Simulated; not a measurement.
# BaH2 (model cell, started as rutile): a soft mode frozen in, part 2 of 3

Aim: this structure of BaH2 (model cell, started as rutile) is to be tested for unstable modes, and one is followed downhill.

DFT PBEsol, scalar-relativistic, plane waves, PAW.

So far. Step 2 (The dispersion): Symmetry leaves 2 wavevectors to solve. The lowest mode among them, the acoustic zeros apart, lies at Γ and is imaginary, 187.3i cm⁻¹, so the energy falls along it. Step 3 (The mode frozen in, largest atomic shift 0 Å): At this level the gap is 1.66 eV on the k-mesh of the self-consistent run, which can miss the band edges.

The structure was built from a prototype and need not be the compound's stable phase.

## Step 4: The mode frozen in, largest atomic shift 0.32 Å

The atoms are moved along the unstable eigenvector, the largest shift by 0.32 Å, with the cell fixed.

Input file input.yaml:

```yaml
crystal:
  lattice:
    - [5.7680838201, 0.0, 0.0]
    - [0.0, 5.7680838201, 0.0]
    - [0.0, 0.0, 4.3488321063]
  atoms:
    - { symbol: Ba, position: [0.0006101572, -0.0024591795, 0.0] }
    - { symbol: Ba, position: [0.5006101572, 0.5024591795, 0.5] }
    - { symbol: H, position: [0.2770887455, 0.3553980592, 0.0] }
    - { symbol: H, position: [0.6397852115, 0.7180945251, 0.0] }
    - { symbol: H, position: [0.7770887455, 0.1446019408, 0.5] }
    - { symbol: H, position: [0.1397852115, 0.7819054749, 0.5] }
kpoints:
  mp_grid: { grid: [4, 4, 6] }
hamiltonian:
  xc: pbesol
scf:
  occupations: { method: gaussian, width: 0.02 }
output:
  forces: true
  stress: true
  eigenvalues: true
```

The run is started by

```bash
$ dft run input.yaml --threads 8 --pin off --max-ram 14336MiB --backend cpu --events-out ev --progress --plain --runs-dir out
```

Numbers of over 12 decimals in the logs are rounded to 6 here.

Log:

```text
[...]
Crystal: 6 atoms, lattice volume = 144.689 Å³
Basis set: ecut = 420 eV, 2835 PW (Γ), exchange–correlation on 80×80×60 points (8 copies of the dense FFT grid, shifted against one another)
Bands: 18, of which v1, the nominal top of the filled ones, is band 12 counted from 1 (11 counted from 0)
Symmetry: 4 space group operations
[...]
k-points: 36 of 96 (time reversal used)
[...]
k-point 0: bands = [... 8 lower, 0.0796, 1.3218, 2.7214, 3.1096, 5.0694, 5.6308, 6.5423, 7.5789, ... 1 higher]
  k-point 1: bands = [... 8 lower, 0.4004, 1.5633, 2.5412, 2.8061, 5.1129, 5.8982, 6.8247, 7.1436, ... 1 higher]
  k-point 2: bands = [... 8 lower, 1.1507, 1.9486, 2.1944, 2.2958, 5.5037, 6.3803, 6.3855, 6.5008, ... 1 higher]
  k-point 35: bands = [... 8 lower, 1.8225, 1.8225, 2.1900, 2.1900, 5.4895, 5.4895, 7.1290, 7.1290, ... 1 higher]
[key lines of the parts left out:]
SCF converged after 6 iterations
Free energy (F): -11789.794909 eV
Fermi energy:    4.089515 eV
P = ⅓ Tr σ = -0.7214 GPa (-7.214 kbar)
```

It took 1.2 s on 8 threads of Arm Neoverse V2, shared host; peak memory 0.45 GiB.

Numbers from this step:

```yaml
pressure: -0.7214 GPa
gap_on_the_k_mesh: 1.960 eV
energy_from_the_undistorted_cell: -2.937 meV/atom
```

The energy, extrapolated to zero smearing, is -2.94 meV/atom against the undistorted cell.

The run ends at a pressure of -0.72 GPa, with forces up to 0.25 eV/Å.

## Step 5: Energy along the mode, all amplitudes (two of the runs are shown above)

An imaginary frequency means negative curvature, so the energy should fall and then rise again as anharmonic terms take over.

This step gave:

| Quantity | Value |
| --- | --- |
| depth at the lowest point sampled | 2.937 meV/atom |
| largest atomic shift at that point | 0.32 Å |

Energy from the parent against largest atomic shift:

```
largest atomic shift (Å)  energy from the parent (meV/atom)
                   0.000                                  0
                   0.040                             -0.079
                   0.080                             -0.307
                   0.140                             -0.883
                   0.220                              -1.89
                   0.320                              -2.94
                   0.450                              -2.54
                   0.600                               2.81
```

Displacement at unit largest shift by atom:

```
atom   x (Å)   y (Å)  z (Å)   size
 Ba1   0.011  -0.044  0.000  0.045
 Ba2   0.011   0.044  0.000  0.045
  H3  -0.749   0.662  0.000  1.000
  H4  -0.749   0.662  0.000  1.000
  H5  -0.749  -0.662  0.000  1.000
  H6  -0.749  -0.662  0.000  1.000
```

The lowest of the steps tried is at 0.32 Å, 2.94 meV/atom below the parent; the bottom of the well need not coincide with a step.

## Step 6: Relaxing from the distorted cell

Starting from the lowest point found, all atoms and the cell are let go, so that strain and other modes of the same symmetry can join in.

input.yaml, as its differences from that of step 4:

```diff
@@ -17,3 +17,3 @@
 scf:
-  occupations: { method: gaussian, width: 0.02 }
+  occupations: { method: fixed }
 output:
@@ -22 +22,6 @@
   eigenvalues: true
+relax:
+  adjacent_minimum: "off"
+  f_tol: 0.002
+  max_steps: 120
+  cell: { stress_tol: 0.03 }
```

Log:

```text
[...]
Crystal: 6 atoms, lattice volume = 144.689 Å³
Basis set: ecut = 420 eV, 2835 PW (Γ), exchange–correlation on 80×80×60 points (8 copies of the dense FFT grid, shifted against one another)
Bands: 18, of which v1, the nominal top of the filled ones, is band 12 counted from 1 (11 counted from 0)
Symmetry: 4 space group operations
[...]
k-points: 36 of 96 (time reversal used)
[...]
SCF iter   1: F=—  HF=-11789.799980 eV  |F-HF|=—  |Δ(HF+E_count)|=         —  Δρ=4.01e-3  dr2=2.20e-2  ethr=1.77e-3  ⟨swp⟩=5.0  Hψ=3140  notcnv=0  defer=132
[...]
SCF iter   6: F=-11789.794909 eV  HF=-11789.794909 eV  |F-HF|=3.53e-8  |Δ(HF+E_count)|=   8.64e-7  Δρ=3.22e-6  dr2=2.43e-8  ethr=4.17e-10  ⟨swp⟩=12.3  Hψ=5091  notcnv=0
SCF 1 converged in 6 iterations: F = -11789.794909 eV  dr2 = 2.43e-8
[...]
relax step   1: F+E_penalty+E_count = -11789.79490900 eV  Δ(F+E_penalty+E_count) = +0.000e0 eV  max|allowed force component| = 2.497e-1 eV/Å  Δτ_max = 0.0000 Å  P = -0.721 GPa  Ω = 144.689 Å³  (6 SCF iters, dr2 threshold 1.00e-7 eV, accepted)
Crystal: 6 atoms, lattice volume = 138.352 Å³
Basis set: ecut = 420 eV, 2719 PW (Γ), exchange–correlation on 80×80×60 points (8 copies of the dense FFT grid, shifted against one another)
[...]
iter 1 solved again at ethr=4.63e-4 eV; its pass at ethr=3.10e-3 eV (dr2=1.11e-1 eV) is discarded
[...]
SCF iter   6: F=-11789.815107 eV  HF=-11789.815107 eV  |F-HF|=1.54e-7  |Δ(HF+E_count)|=   1.70e-6  Δρ=6.08e-6  dr2=5.98e-8  ethr=2.50e-9  ⟨swp⟩=12.2  Hψ=5451  notcnv=0
SCF 2 converged in 6 iterations: F = -11789.815107 eV  dr2 = 5.98e-8
relax step   2: F+E_penalty+E_count = -11789.81510731 eV  Δ(F+E_penalty+E_count) = -2.020e-2 eV  max|allowed force component| = 4.329e-1 eV/Å  Δτ_max = 0.1932 Å  P = -0.014 GPa  Ω = 138.352 Å³  energy of the carried Pulay correction = +1.738e-3 eV  (6 SCF iters, dr2 threshold 6.00e-7 eV, accepted)
Crystal: 6 atoms, lattice volume = 135.444 Å³
Basis set: ecut = 420 eV, 2655 PW (Γ), exchange–correlation on 80×80×60 points (8 copies of the dense FFT grid, shifted against one another)
[...]
SCF iter   5: F=-11789.925577 eV  HF=-11789.925577 eV  |F-HF|=8.03e-7  |Δ(HF+E_count)|=   2.71e-5  Δρ=1.34e-5  dr2=3.80e-7  ethr=2.50e-9  ⟨swp⟩=11.4  Hψ=5834  notcnv=0
SCF 3 converged in 5 iterations: F = -11789.925577 eV  dr2 = 3.80e-7
relax step   3: F+E_penalty+E_count = -11789.92557736 eV  Δ(F+E_penalty+E_count) = -1.105e-1 eV  max|allowed force component| = 2.281e-1 eV/Å  Δτ_max = 0.1129 Å  P = -0.485 GPa  Ω = 135.444 Å³  energy of the carried Pulay correction = +2.562e-3 eV  (5 SCF iters, dr2 threshold 6.00e-7 eV, accepted)
[... from here on, the SCF cycles and remarks between the steps are left out ...]
relax step   4: F+E_penalty+E_count = -11790.14347313 eV  Δ(F+E_penalty+E_count) = -2.179e-1 eV  max|allowed force component| = 2.276e-1 eV/Å  Δτ_max = 0.1954 Å  P = -1.243 GPa  Ω = 128.418 Å³  energy of the carried Pulay correction = +4.626e-3 eV  (6 SCF iters, dr2 threshold 6.00e-7 eV, accepted)
relax step   5: F+E_penalty+E_count = -11790.32601808 eV  Δ(F+E_penalty+E_count) = -1.825e-1 eV  max|allowed force component| = 1.782e-1 eV/Å  Δτ_max = 0.1874 Å  P = -1.153 GPa  Ω = 119.221 Å³  energy of the carried Pulay correction = +7.494e-3 eV  (6 SCF iters, dr2 threshold 6.00e-7 eV, accepted)
relax step   6: F+E_penalty+E_count = -11790.37317485 eV  Δ(F+E_penalty+E_count) = -4.716e-2 eV  max|allowed force component| = 2.134e-1 eV/Å  Δτ_max = 0.0646 Å  P = +0.758 GPa  Ω = 110.107 Å³  energy of the carried Pulay correction = +1.054e-2 eV  (5 SCF iters, dr2 threshold 6.00e-7 eV, accepted)
relax step   7: F+E_penalty+E_count = -11790.50451374 eV  Δ(F+E_penalty+E_count) = -1.313e-1 eV  max|allowed force component| = 1.113e-1 eV/Å  Δτ_max = 0.1957 Å  P = +0.114 GPa  Ω = 113.000 Å³  energy of the carried Pulay correction = +9.551e-3 eV  (6 SCF iters, dr2 threshold 6.00e-7 eV, accepted)
relax step   8: F+E_penalty+E_count = -11790.60550331 eV  Δ(F+E_penalty+E_count) = -1.010e-1 eV  max|allowed force component| = 2.096e-1 eV/Å  Δτ_max = 0.1900 Å  P = -0.342 GPa  Ω = 112.428 Å³  energy of the carried Pulay correction = +9.745e-3 eV  (7 SCF iters, dr2 threshold 6.00e-7 eV, accepted)
relax step   9: F+E_penalty+E_count = -11790.70717579 eV  Δ(F+E_penalty+E_count) = -1.017e-1 eV  max|allowed force component| = 1.441e-1 eV/Å  Δτ_max = 0.2000 Å  P = -0.906 GPa  Ω = 110.899 Å³  energy of the carried Pulay correction = +1.027e-2 eV  (7 SCF iters, dr2 threshold 6.00e-7 eV, accepted)
relax step  10: F+E_penalty+E_count = -11790.81765926 eV  Δ(F+E_penalty+E_count) = -1.105e-1 eV  max|allowed force component| = 1.184e-1 eV/Å  Δτ_max = 0.0970 Å  P = -0.261 GPa  Ω = 107.657 Å³  energy of the carried Pulay correction = +1.140e-2 eV  (6 SCF iters, dr2 threshold 6.00e-7 eV, accepted)
relax step  11: F+E_penalty+E_count = -11790.82018446 eV  Δ(F+E_penalty+E_count) = -2.525e-3 eV  max|allowed force component| = 5.023e-1 eV/Å  Δτ_max = 0.1726 Å  P = -0.745 GPa  Ω = 108.787 Å³  energy of the carried Pulay correction = +1.100e-2 eV  (6 SCF iters, dr2 threshold 6.00e-7 eV, accepted)
relax step  12: F+E_penalty+E_count = -11790.82265246 eV  Δ(F+E_penalty+E_count) = -2.468e-3 eV  max|allowed force component| = 5.424e-1 eV/Å  Δτ_max = 0.0886 Å  P = +0.949 GPa  Ω = 105.318 Å³  energy of the carried Pulay correction = +1.223e-2 eV  (6 SCF iters, dr2 threshold 6.00e-7 eV, accepted)
relax step  13: F+E_penalty+E_count = -11790.86888895 eV  Δ(F+E_penalty+E_count) = -4.624e-2 eV  max|allowed force component| = 7.353e-3 eV/Å  Δτ_max = 0.0573 Å  P = +0.110 GPa  Ω = 106.243 Å³  energy of the carried Pulay correction = +1.190e-2 eV  (6 SCF iters, dr2 threshold 6.00e-7 eV, accepted)
relax step  14: F+E_penalty+E_count = -11790.86892467 eV  Δ(F+E_penalty+E_count) = -3.572e-5 eV  max|allowed force component| = 9.030e-3 eV/Å  Δτ_max = 0.0073 Å  P = -0.062 GPa  Ω = 106.974 Å³  energy of the carried Pulay correction = +1.164e-2 eV  (5 SCF iters, dr2 threshold 6.19e-8 eV, accepted)
relax step  15: F+E_penalty+E_count = -11790.86909745 eV  Δ(F+E_penalty+E_count) = -1.728e-4 eV  max|allowed force component| = 7.949e-4 eV/Å  Δτ_max = 0.0017 Å  P = +0.000 GPa  Ω = 106.715 Å³  energy of the carried Pulay correction = +1.173e-2 eV  (5 SCF iters, dr2 threshold 1.33e-8 eV, accepted)
relax step  16: F+E_penalty+E_count = -11790.87184194 eV  Δ(F+E_penalty+E_count) = -2.744e-3 eV  max|allowed force component| = 1.460e-3 eV/Å  Δτ_max = 0.0000 Å  P = +0.017 GPa  Ω = 106.715 Å³  stress off target by 1.37e-1 GPa  SCF on the basis re-selected at this cell (its energy is not comparable with the rows above)  (6 SCF iters)
relax step  17: F+E_penalty+E_count = -11790.87206259 eV  Δ(F+E_penalty+E_count) = -2.206e-4 eV  max|allowed force component| = 1.059e-3 eV/Å  Δτ_max = 0.0014 Å  P = +0.013 GPa  Ω = 106.680 Å³  energy of the carried Pulay correction = +1.952e-5 eV  (5 SCF iters, dr2 threshold 4.69e-8 eV, accepted)
relax step  18: F+E_penalty+E_count = -11790.87206560 eV  Δ(F+E_penalty+E_count) = -3.018e-6 eV  max|allowed force component| = 1.987e-4 eV/Å  Δτ_max = 0.0013 Å  P = -0.002 GPa  Ω = 106.718 Å³  energy of the carried Pulay correction = +6.814e-6 eV  (5 SCF iters, dr2 threshold 3.51e-9 eV, accepted)
[...]
SCF iter   1: F=—  HF=-11790.872059 eV  |F-HF|=—  |Δ(HF+E_count)|=         —  Δρ=1.54e-5  dr2=1.06e-8  ethr=7.05e-7  ⟨swp⟩=2.6  Hψ=4577  notcnv=0  defer=142
eigensolver tolerance schedule: the retry pair's looser diagonalisation over-reported the residual by 15970.82 of it (diagonalisation noise at an unbounded share of the residual, at the tolerance the schedule requests for it); recorded, not acted on — ethr = c·dr2/N_el stays at c = 1.0e-1
[...]
SCF iter   2: F=—  HF=-11790.872060 eV  |F-HF|=—  |Δ(HF+E_count)|=   1.55e-6  Δρ=7.76e-6  dr2=4.16e-9  ethr=4.42e-11  ⟨swp⟩=3.0  Hψ=1312  notcnv=0  defer=129
[...]
SCF iter   5: F=-11790.872061 eV  HF=-11790.872061 eV  |F-HF|=3.64e-12  |Δ(HF+E_count)|=  7.91e-10  Δρ=9.56e-8  dr2=1.83e-11  ethr=1.00e-12  ⟨swp⟩=12.4  Hψ=5370  notcnv=0
SCF 19 converged in 5 iterations: F = -11790.872061 eV  dr2 = 1.83e-11
relax step  19: F+E_penalty+E_count = -11790.87206053 eV  Δ(F+E_penalty+E_count) = +5.075e-6 eV  max|allowed force component| = 1.968e-4 eV/Å  Δτ_max = 0.0000 Å  P = -0.002 GPa  Ω = 106.718 Å³  stress off target by 5.53e-3 GPa  SCF on the basis re-selected at this cell (its energy is not comparable with the rows above)  (5 SCF iters)
basis re-selected at this cell: Δ(F+E_penalty+E_count) = +5.075e-6 eV, ΔP = -0.000 GPa vs the last step (what re-selecting the basis moved, of the pressure what is left beyond the Pulay correction that the steps carried, after the strain that the cell walked since its last selection, with what the two solves' SCF thresholds leave and, on support functions, any second-order correction that the steps lacked; it is no m [...]
SCF converged after 5 iterations
Free energy (F): -11790.872061 eV
[...]
Internal energy: -11790.872061 eV  (E = F + TS)
E sigma→0 (E₀):  -11790.872061 eV
Fermi energy:    5.330160 eV
[...]
--- Forces (eV/Å), atoms counted from 1 ---
  atom   1  Ba    -0.00001421    -0.00006295     0.00000000
  atom   2  Ba    -0.00001421     0.00006295     0.00000000
  atom   3  H     -0.00006448    -0.00016171     0.00000000
  atom   4  H      0.00007868    -0.00019677     0.00000000
  atom   5  H     -0.00006448     0.00016171     0.00000000
  atom   6  H      0.00007868     0.00019677     0.00000000
  max |Σ_I F_I| component: 3.01e-9 eV/Å
--- Stress (GPa, compression-positive) ---
       -0.005530       0.000000       0.000000
        0.000000       0.003905       0.000000
        0.000000       0.000000      -0.003569
  P = ⅓ Tr σ = -0.0017 GPa (-0.017 kbar)
--- Band table (eV; the first three rows and the last of 36) ---
  k-point 0: bands = [... 8 lower, 1.7567, 3.5357, 4.3862, 5.3302, 8.7123, 9.7043, 9.7057, 9.9056, ... 2 higher]
  k-point 1: bands = [... 8 lower, 2.1544, 3.7751, 4.4596, 5.1138, 8.5057, 8.9663, 9.8892, 10.1699, ... 2 higher]
  k-point 2: bands = [... 8 lower, 3.0671, 4.0721, 4.5134, 4.6593, 7.8296, 8.8021, 10.3755, 10.4531, ... 2 higher]
  k-point 35: bands = [... 8 lower, 3.6730, 3.6730, 4.2683, 4.2683, 8.3211, 8.3211, 8.7035, 8.7035, ... 2 higher]
--- Relaxed structure (17 steps of the walk, 17 accepted, 2 SCFs on fresh bases) ---
  F+E_penalty+E_count = -11790.87206053 eV   max|allowed force component| = 1.968e-4 eV/Å   (the final SCF, on the basis selected at the relaxed cell)
  cell:  # Å, volume = 106.7181 Å³
    - [4.000916, 0.0, 0.0]
    - [0.0, 6.667639, 0.0]
    - [0.0, 0.0, 4.000431]
  atoms:
    - { symbol: Ba, position: [0.139158, -0.012412, 0.0] }
    - { symbol: Ba, position: [0.639158, 0.512412, 0.5] }
    - { symbol: H, position: [0.139178, 0.400520, 0.0] }
    - { symbol: H, position: [0.639148, 0.749990, 0.0] }
    - { symbol: H, position: [0.639178, 0.099480, 0.5] }
    - { symbol: H, position: [0.139148, 0.750010, 0.5] }
```

Wall time 26 s (8 threads); peak memory 0.51 GiB; 3.2 min of CPU time.

Step by step:

```
step  energy less that of the first step (eV)  largest force component (eV/Å)  pressure (GPa)  volume (Å³)
   1                                   0.0000                          0.2497           -0.72       144.69
   2                                  -0.0202                          0.4329           -0.01       138.35
   3                                  -0.1307                          0.2281           -0.48       135.44
   4                                  -0.3486                          0.2276           -1.24       128.42
   5                                  -0.5311                          0.1782           -1.15       119.22
   6                                  -0.5783                          0.2134            0.76       110.11
   7                                  -0.7096                          0.1113            0.11       113.00
   8                                  -0.8106                          0.2096           -0.34       112.43
   9                                  -0.9123                          0.1441           -0.91       110.90
  10                                  -1.0228                          0.1184           -0.26       107.66
  11                                  -1.0253                          0.5023           -0.75       108.79
  12                                  -1.0277                          0.5424            0.95       105.32
  13                                  -1.0740                          0.0074            0.11       106.24
  14                                  -1.0740                          0.0090           -0.06       106.97
  15                                  -1.0742                          0.0008            0.00       106.71
 16*                                  -1.0769                          0.0015            0.02       106.71
  17                                  -1.0772                          0.0011            0.01       106.68
  18                                  -1.0772                          0.0002            0.00       106.72
 19*                                  -1.0772                          0.0002            0.00       106.72
```

Relaxation steps marked * repeat the geometry before them on a plane-wave basis chosen anew for their cell, so energy and pressure can jump there.

Forces are held to the 4 operations that the run works with; a distortion that breaks them can't arise in this run.

```
     cell as run  before  after   change
           a (Å)   5.768  4.001  -30.6 %
           b (Å)   5.768  6.668  +15.6 %
           c (Å)   4.349  4.000   -8.0 %
volume (Å³/atom)   24.11  17.79  -26.2 %
```

The atoms that moved most (Å, as changes of fractional coordinates times the final cell):

```
atom      dx      dy     dz  length
  H5  -0.552  -0.301  0.000   0.628
  H3  -0.552   0.301  0.000   0.628
 Ba1   0.554  -0.066  0.000   0.558
 Ba2   0.554   0.066  0.000   0.558
  H6  -0.003  -0.213  0.000   0.213
  H4  -0.003   0.213  0.000   0.213
```

This step gave:

| Property | Result |
| --- | --- |
| pressure | -0.001732 GPa |
| gap on the k-mesh | 2.353 eV |
| volume per atom | 17.79 Å³ |

The distorted start has space group Pmn2_1; the relaxation ends in P4/nmm.

(Part 2 of 3 ends here.)

[Logs are printed without paths, hosts, clocks, repeated set-up lines and the standing remarks that a program may print on its own settings, such as how far it seeks lower states.]

[Hosts, paths, dates, database ids (printed as entryN), source tags and the programs' standing remarks are cut or masked in the printed files.]
